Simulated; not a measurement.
# (GaAs)2(ZnSe)2 [001] superlattice, started as zinc blende: phonons and vibrational spectra, part 2 of 2

How does (GaAs)2(ZnSe)2 [001] superlattice, started as zinc blende vibrate, and is this structure a minimum?

DFT PBEsol, scalar-relativistic, plane waves, PAW.

So far: Starting point; Coarse relaxation; Relaxation. The relaxed cell has a, b, c = 3.997, 4.033, 11.253 Å (conventional setting).

The structure was built from a prototype and need not be the compound's stable phase.

### Step 4. Tight relaxation

Phonons need a cell at rest on their own settings, so the relaxation is repeated with tight tolerances on forces and stress on the k mesh and occupations of the first response run.

The input, input.yaml:

```yaml
crystal:
  lattice:
    - [2.8261563231, 2.8261563231, 0.0]
    - [-2.8518683874, 2.8518683874, 0.0]
    - [0.0, 0.0, 11.2533328183]
  atoms:
    - { symbol: As, position: [0.5, 0.0, 0.1268535184] }
    - { symbol: As, position: [1.0, 0.5, 0.3774526038] }
    - { symbol: Ga, position: [0.0, 0.0, 0.0066231205] }
    - { symbol: Ga, position: [0.5, 0.5, 0.2562121021] }
    - { symbol: Se, position: [0.5, 0.0, 0.6251500744] }
    - { symbol: Se, position: [1.0, 0.5, 0.8734880201] }
    - { symbol: Zn, position: [0.0, 0.0, 0.4920946859] }
    - { symbol: Zn, position: [0.5, 0.5, 0.7421258746] }
kpoints:
  mp_grid: { grid: [8, 8, 4] }
hamiltonian:
  xc: pbesol
scf:
  occupations: { method: gaussian, width: 0.01 }
output:
  forces: true
  stress: true
  eigenvalues: true
  write_density: true
  write_potential: true
  elf: true
  volumetric_format: npy
relax:
  adjacent_minimum: "off"
  f_tol: 0.001
  max_steps: 60
  cell: { stress_tol: 0.01 }
```

On the command line:

```bash
> dft run input.yaml --threads 4 --pin off --max-ram 14336MiB --backend cpu --events-out ev --progress --plain --runs-dir out
```

Numbers of over 12 decimals in the logs are rounded to 6 here.

The log of the run:

```text
[...]
Crystal: 8 atoms, lattice volume = 181.400 Å³
Basis set: ecut = 420 eV, 3553 PW (Γ), exchange–correlation on 54×54×160 points (8 copies of the dense FFT grid, shifted against one another)
Bands: 68, of which v1, the nominal top of the filled ones, is band 56 counted from 1 (55 counted from 0)
Symmetry: 4 space group operations
[...]
k-points: 75 of 256 (time reversal used)
[...]
- [-2.851858, 2.851858, 0.0]
    - [0.0, 0.0, 11.253224]
  atoms:
    - { symbol: As, position: [0.5, 0.0, 0.126860] }
    - { symbol: As, position: [1.0, 0.500000, 0.377453] }
    - { symbol: Ga, position: [0, 0, 0.0066262] }
    - { symbol: Ga, position: [0.5, 0.500000, 0.256212] }
    - { symbol: Se, position: [0.5, 0.0, 0.625161] }
    - { symbol: Se, position: [1.0, 0.500000, 0.873505] }
    - { symbol: Zn, position: [0, 0, 0.492080] }
    - { symbol: Zn, position: [0.5, 0.500000, 0.742104] }
[key lines of the parts left out:]
SCF converged after 6 iterations
Free energy (F): -34526.192628 eV
Fermi energy:    7.923731 eV
P = ⅓ Tr σ = 0.0002 GPa (0.002 kbar)
```

Run time: 2 min. Hardware: 4 threads of Arm Neoverse V1, shared host; peak memory 1.1 GiB.

Little changed from the start: no atom moved by 0.005 Å and no cell edge by 0.1 %.

Numbers from this step:

- pressure: 1.76e-4 GPa
- gap on the k-mesh: 0.1806 eV
- direct gap on mesh: 0.1806 eV

Valence density in the ac plane at fractional y = 0.000, with atoms of As and Ga and Se and Zn within 0.2 Å of it. It is the smooth field of the valence electrons, not physical close to the nuclei.

Values in e/Å³, 24 rows by 14 columns, each cell a mean:
```
11  5  1  0  0  0  0  0  0  0  0  0  2  7
 1  0  0  0  0  0  0  0  0  0  0  0  0  0
 0  0  0  0  0  0  0  0  0  0  0  0  0  0
 0  0  0  0  0  0  0  0  0  0  0  0  0  0
 0  0  0  0  0  0  0  0  0  0  0  0  0  0
 0  0  0  0  0  0  0  0  0  0  0  0  0  0
 0  0  0  0  0  0  0  0  0  0  0  0  0  0
 0  0  0  0  0  1  3  4  2  1  0  0  0  0
 0  0  0  0  1  5 19 31 15  3  1  0  0  0
 0  0  0  0  1  3 11 18  9  2  1  0  0  0
 2  1  1  0  1  1  1  1  1  1  0  0  1  1
24 10  2  0  0  0  0  0  0  0  0  1  3 14
22 10  2  0  0  0  0  0  0  0  0  1  3 13
 2  1  0  0  0  0  0  0  0  0  0  0  1  1
 0  0  0  0  0  0  0  0  0  0  0  0  0  0
 0  0  0  0  0  0  0  0  0  0  0  0  0  0
 0  0  0  0  0  0  0  0  0  0  0  0  0  0
 0  0  0  0  0  0  0  0  0  0  0  0  0  0
 0  0  0  0  0  0  0  0  0  0  0  0  0  0
 0  0  0  0  0  1  4  5  3  1  0  0  0  0
 0  0  0  0  1  5 17 25 14  3  1  0  0  0
 0  0  0  0  1  3 10 14  8  2  1  0  0  0
 6  3  1  1  1  1  1  1  1  1  1  1  1  4
38 16  2  1  0  0  0  0  0  0  0  1  4 21
```
Columns run along a (4.0 Å), rows up along c (11.3 Å). Atoms in or near the plane, at fractional coordinates: As at (0.50, 0.13), Ga at (0.00, 0.01), Se at (0.50, 0.63), Zn at (0.00, 0.49).

ELF in the ac plane at fractional y = 0.000, with atoms of As and Ga and Se and Zn within 0.2 Å of it. It is the smooth field of the valence electrons, not physical close to the nuclei.

Ten even steps from '0' (0.00) to '9' (0.81), each cell a mean:
```
01233333343321
22222100012222
22110000000112
00000000000000
00000011000000
00012345432000
00246888876310
01478987898731
12699732489852
12589864699742
11248999997321
00123677753200
00122222222210
12221000012221
22211000001222
11100000000011
00000000000000
00001344421000
00135777764200
01367765676521
23677522367753
34688633478853
12368877788531
20246776775310
```
Columns run along a (4.0 Å), rows up along c (11.3 Å). Atoms in or near the plane, at fractional coordinates: As at (0.50, 0.13), Ga at (0.00, 0.01), Se at (0.50, 0.63), Zn at (0.00, 0.49).

Electrostatic potential energy in the ac plane at fractional y = 0.000, with atoms of As and Ga and Se and Zn within 0.2 Å of it. With pseudopotentials it is smooth inside the atoms' cores, unlike the true potential.

Ten even steps from '0' (-22 eV) to '9' (12 eV), each cell a mean:
```
11368999997521
45689999998764
88899999999988
99999999999999
99999999999999
99999999999999
99999876789999
99986333347999
99973466534899
88874355435888
12577543467742
00158888888400
00158999998400
23689999999742
88999999999998
99999999999999
99999999999999
99999999999999
99998766789999
99985456446899
99874699944789
66774589745776
22366544467532
21257888887311
```
Columns run along a (4.0 Å; values clipped at the 3rd and 97th percentile), rows up along c (11.3 Å). Atoms in or near the plane, at fractional coordinates: As at (0.50, 0.13), Ga at (0.00, 0.01), Se at (0.50, 0.63), Zn at (0.00, 0.49).

The largest force component left is 0.14 meV/Å and the pressure is 0.000 GPa, within the tolerances set. The cell now holds 22.67 Å³/atom.

### Step 5. Zone-centre response

The zone centre is the only wavevector solved here; it holds the modes that light can see, as far as symmetry allows. No field response is asked.

The input, input.yaml:

```yaml
crystal:
  lattice:
    - [2.8261958413, 2.8261958413, 0.0]
    - [-2.8518583981, 2.8518583981, 0.0]
    - [0.0, 0.0, 11.2532244405]
  atoms:
    - { symbol: As, position: [0.5, 0.0, 0.1268595071] }
    - { symbol: As, position: [1.0, 0.5, 0.3774528288] }
    - { symbol: Ga, position: [0.0, 0.0, 0.0066261961] }
    - { symbol: Ga, position: [0.5, 0.5, 0.2562115265] }
    - { symbol: Se, position: [0.5, 0.0, 0.6251608511] }
    - { symbol: Se, position: [1.0, 0.5, 0.8735053957] }
    - { symbol: Zn, position: [0.0, 0.0, 0.4920796788] }
    - { symbol: Zn, position: [0.5, 0.5, 0.7421040157] }
kpoints:
  mp_grid: { grid: [8, 8, 4] }
hamiltonian:
  xc: pbesol
scf:
  occupations: { method: gaussian, width: 0.01 }
output:
  eigenvalues: true
phonons:
  method: dfpt
```

The log of the run:

```text
zone centre: on kpoints.mp_grid the ground state, and the responses unless they are solved on pairs of k-points, stand on 102 of the mesh's 256 k-points, reduced under 2 symmetry operations, with k and −k counted as one. Each operation leaves every solved displacement unchanged or reverses it
[...]
Crystal: 8 atoms, lattice volume = 181.400 Å³
Basis set: ecut = 420 eV, 3553 PW (Γ), exchange–correlation on 54×54×160 points (8 copies of the dense FFT grid, shifted against one another)
Bands: 68, of which v1, the nominal top of the filled ones, is band 56 counted from 1 (55 counted from 0)
Symmetry: 4 space group operations
k-points: 102 of 256 (irreducible under 2 space group operations, time reversal used)
[...]
SCF iter   1: F=—  HF=-34526.204508 eV  |F-HF|=—  |Δ(HF+E_count)|=         —  Δρ=3.45e-3  dr2=2.68e-2  ethr=1.77e-3  ⟨swp⟩=6.0  Hψ=26286  notcnv=0  defer=5
[...]
SCF iter  14: F=-34526.192628 eV  HF=-34526.192628 eV  |F-HF|=1.46e-11  |Δ(HF+E_count)|=  7.28e-12  Δρ=6.90e-8  dr2=8.09e-12  ethr=1.00e-12  ⟨swp⟩=9.4  Hψ=38300  notcnv=0
SCF 1 converged in 14 iterations: F = -34526.192628 eV  dr2 = 8.09e-12
[...]
DFPT response loops at Γ: preconditioner auto → Resta (q_TF=auto, 2.518 Å⁻¹)  ε∞=18.2 (no band partly filled); β = 1.00, the filter's whole step (`scf.mixing.beta` (0.50) is not read by the response loops at its default; to damp them type it under 1.00, their step now; it binds the ground state too); Broyden in place of MSR1
SCF converged after 14 iterations
Free energy (F): -34526.192628 eV
[...]
Internal energy: -34526.192628 eV  (E = F + TS)
E sigma→0 (E₀):  -34526.192628 eV
Fermi energy:    7.923731 eV
[...]
--- Band table (eV; the first three rows and the last of 102) ---
  k-point 0: bands = [... 52 lower, 5.9400, 7.3064, 7.3898, 7.8334, 8.0140, 9.1201, 9.3246, 10.2561, ... 8 higher]
  k-point 1: bands = [... 52 lower, 6.2960, 6.6121, 7.2665, 7.7451, 8.6255, 9.1536, 9.3615, 10.1026, ... 8 higher]
  k-point 2: bands = [... 52 lower, 6.3061, 6.5611, 7.0859, 7.6488, 8.9514, 9.1998, 9.6308, 9.9869, ... 8 higher]
  k-point 101: bands = [... 52 lower, 4.6070, 4.8314, 5.2157, 5.4142, 9.8928, 9.9229, 10.1700, 10.5726, ... 8 higher]
--- Phonons (Γ-DFPT): 16 representative perturbations + reference, on 102 of 256 k-points (Σ response iterations 56) ---
  k mesh reduced under 2 symmetry operations, with k and −k counted as one. Each operation leaves every solved displacement unchanged or reverses it
  ASR residual: 5.655e-5 → 0.000e0 eV/Å²; symmetrization residual: 1.026e-5 eV/Å²
  ASR residual per site (eV/Å²): 5.66e-5 2.46e-5 5.19e-5 4.74e-6 5.76e-6 4.85e-5 4.45e-5 3.81e-5
  Γ frequencies (cm⁻¹): 0.00 0.00 0.00 56.39 59.15 60.07 61.04 66.84 70.74 116.08 117.70 176.44 186.07 186.56 196.48 204.08 211.60 228.85 233.51 257.69 262.69 262.85 265.98 279.22
  non-analytic LO–TO correction: not included (Born effective charges unavailable; polar crystals: no LO–TO splitting at Γ)
```

The job ended after 13 min (4 threads; peak memory 4.2 GiB).

Reading the cycles: dr2 is the Hartree energy of the density residual (eV), the measure of convergence; HF is the Harris–Foulkes estimate of the energy, which meets the free energy F at convergence.

This step gave:

| Quantity | Value |
| --- | --- |
| sum-rule residual before enforcement | 5.66e-5 eV/Å² |
| point group | mm2 |
| highest optical mode at the zone centre (no LO-TO term) | 279.2 cm⁻¹ |
| lowest optical zone-centre mode | 56.39 cm⁻¹ |

Without the LO-TO term. Patterns of degenerate modes are one choice out of their space. The modes at Γ (shares of kinetic energy by element, %):

| mode | frequency (cm⁻¹) | symmetry | As % | Ga % | Se % | Zn % |
| --- | --- | --- | --- | --- | --- | --- |
| 1 | 0.0 | acoustic | 26 | 24 | 27 | 23 |
| 2 | 0.0 | acoustic | 26 | 24 | 27 | 23 |
| 3 | 0.0 | acoustic | 26 | 24 | 27 | 23 |
| 4 | 56.4 | B1 | 6 | 5 | 35 | 55 |
| 5 | 59.1 | B2 | 19 | 24 | 27 | 30 |
| 6 | 60.1 | B2 | 33 | 17 | 14 | 36 |
| 7 | 61.0 | B1 | 24 | 26 | 21 | 29 |
| 8 | 66.8 | B2 | 15 | 48 | 23 | 13 |
| 9 | 70.7 | B1 | 40 | 49 | 4 | 7 |
| 10 | 116.1 | A1 | 24 | 20 | 30 | 25 |
| 11 | 117.7 | A1 | 22 | 21 | 32 | 24 |
| 12 | 176.4 | B1 | 0 | 0 | 54 | 46 |
| 13 | 186.1 | B1 | 1 | 0 | 58 | 41 |
| 14 | 186.6 | B2 | 0 | 43 | 56 | 1 |
| 15 | 196.5 | A1 | 28 | 2 | 52 | 18 |
| 16 | 204.1 | A1 | 19 | 23 | 5 | 53 |
| 17 | 211.6 | A1 | 7 | 3 | 40 | 50 |
| 18 | 228.8 | B2 | 51 | 39 | 5 | 5 |
| 19 | 233.5 | B2 | 5 | 4 | 47 | 44 |
| 20 | 257.7 | A1 | 32 | 54 | 9 | 5 |
| 21 | 262.7 | B2 | 51 | 1 | 0 | 48 |
| 22 | 262.9 | A1 | 42 | 52 | 4 | 2 |
| 23 | 266.0 | B1 | 53 | 47 | 0 | 0 |
| 24 | 279.2 | B1 | 51 | 49 | 0 | 0 |

Displacements in mode 4 (56.4 cm⁻¹), the largest set to 1:
```
As1 -0.08 -0.08  0.00
As2 -0.33 -0.33  0.00
Ga3 -0.03 -0.03  0.00
Ga4 -0.33 -0.33  0.00
Se5 -0.38 -0.38  0.00
Se6  0.75  0.75  0.00
Zn7 -0.59 -0.59  0.00
Zn8  1.00  1.00  0.00
```

Displacements in mode 14 (186.6 cm⁻¹), the largest set to 1:
```
As1 -0.04  0.04  0.00
As2  0.01 -0.01  0.00
Ga3  0.93 -0.93  0.00
Ga4  0.05 -0.05  0.00
Se5  0.06 -0.06  0.00
Se6 -1.00  1.00  0.00
Zn7 -0.01  0.01  0.00
Zn8  0.12 -0.12  0.00
```

Before it was imposed, the acoustic sum rule was missed by 5.7e-5 eV/Å². Small misses are needed for a sound result but don't prove that mesh and cutoff are converged. The lowest optical mode is real, 56.4 cm⁻¹.

### Step 6. Another isotope, element Ga, natural mass 69.723 amu

An isotope changes the mass and not the force constants, so no new electronic calculation is needed; the shifts show which modes move this element.

The same force constants with the mass of Ga changed from 69.723 to 70.925 u (phonopy, no LO-TO term). Both lists are sorted by frequency; levels can cross, so a row need not hold one and the same mode. Modes under 3 cm⁻¹ are left out. Isotope shifts, by row:

```csv
q,rank,natural mass (cm⁻¹),changed mass (cm⁻¹)
0 0 0,4,56.39,56.37
0 0 0,5,59.15,59.03
0 0 0,6,60.07,59.98
0 0 0,7,61.04,60.9
0 0 0,8,66.84,66.57
0 0 0,9,70.74,70.45
0 0 0,10,116.1,115.9
0 0 0,11,117.7,117.5
0 0 0,12,176.4,176.4
0 0 0,13,186.1,185.9
0 0 0,14,186.6,186.1
0 0 0,15,196.5,196.4
0 0 0,16,204.1,203.7
0 0 0,17,211.6,211.5
0 0 0,18,228.8,228.1
0 0 0,19,233.5,233.4
0 0 0,20,257.7,256.5
0 0 0,21,262.7,261.7
0 0 0,22,262.9,262.7
0 0 0,23,266,264.9
0 0 0,24,279.2,278.1
```

A mode of this element alone would shift by -0.85 %. The highest zone-centre frequency without the field goes from 279.2 to 278.1 cm⁻¹ (-0.4 %). The product of the frequency ratios over all optical modes at Γ is 0.956; the product rule, (m/m′)^(3k/2) (M′/M)^(3/2) with k = 2 such atoms and M the mass of the cell, gives 0.956.

### Step 7. Isotope substitution, element Se, natural mass 78.971 amu

The same for Se, from 78.97 to 81.92 u.

A mode of this element alone would shift by -1.81 %. The highest zone-centre frequency without the field goes from 279.2 to 279.2 cm⁻¹ (-0.0 %). The product of the frequency ratios over all optical modes at Γ is 0.910; the product rule, (m/m′)^(3k/2) (M′/M)^(3/2) with k = 2 such atoms and M the mass of the cell, gives 0.910.

### Step 8. Isotope substitution, element Zn, natural mass 65.38 amu

The same for Zn, from 65.38 to 67.92 u.

The same force constants with the mass of Zn changed from 65.380 to 67.925 u (phonopy, no LO-TO term). Both lists are sorted by frequency; levels can cross, so a row need not hold one and the same mode. Modes under 3 cm⁻¹ are left out. Isotope shifts, by row:

```
    q  rank  natural mass (cm⁻¹)  changed mass (cm⁻¹)
0 0 0     4                56.39                55.79
0 0 0     5                59.15                 58.8
0 0 0     6                60.07                59.66
0 0 0     7                61.04                 60.7
0 0 0     8                66.84                66.68
0 0 0     9                70.74                70.65
0 0 0    10                116.1                115.5
0 0 0    11                117.7                117.1
0 0 0    12                176.4                174.9
0 0 0    13                186.1                184.7
0 0 0    14                186.6                186.5
0 0 0    15                196.5                195.6
0 0 0    16                204.1                202.2
0 0 0    17                211.6                209.6
0 0 0    18                228.8                228.5
0 0 0    19                233.5                231.7
0 0 0    20                257.7                257.5
0 0 0    21                262.7                260.3
0 0 0    22                262.9                262.8
0 0 0    23                  266                  266
0 0 0    24                279.2                279.2
```

A mode of this element alone would shift by -1.89 %. The highest zone-centre frequency without the field goes from 279.2 to 279.2 cm⁻¹ (-0.0 %). The product of the frequency ratios over all optical modes at Γ is 0.904; the product rule, (m/m′)^(3k/2) (M′/M)^(3/2) with k = 2 such atoms and M the mass of the cell, gives 0.904.

### Step 9. Outcome

| Item | Value |
| --- | --- |
| space group after relaxation (within 0.01 Å) | Pmm2 |
| volume per atom | 22.7 Å³ |
| gap on the k-mesh | 0.181 eV |
| highest optical mode at the zone centre (no LO-TO term) | 279 cm⁻¹ |
| lowest optical zone-centre mode | 56.4 cm⁻¹ |
| imaginary modes at Γ (the only wavevector solved) | none |

The structure is stable against zone-centre distortions, since no mode there is imaginary; other wavevectors were not solved, so zone-boundary instabilities are untested. Without the field, the optical modes at Γ span 56 to 279 cm⁻¹. No dispersion was computed. The starting cell was built on a prototype and not taken from a measurement, so the phase need not exist. These are harmonic frequencies at zero temperature: anharmonic shifts, linewidths and thermal expansion are left out.

[Logs are printed without paths, hosts, clocks, repeated set-up lines and the standing remarks that a program may print on its own settings, such as how far it seeks lower states.]

[Hosts, paths, dates, database ids (printed as entryN), source tags and the programs' standing remarks are cut or masked in the printed files.]
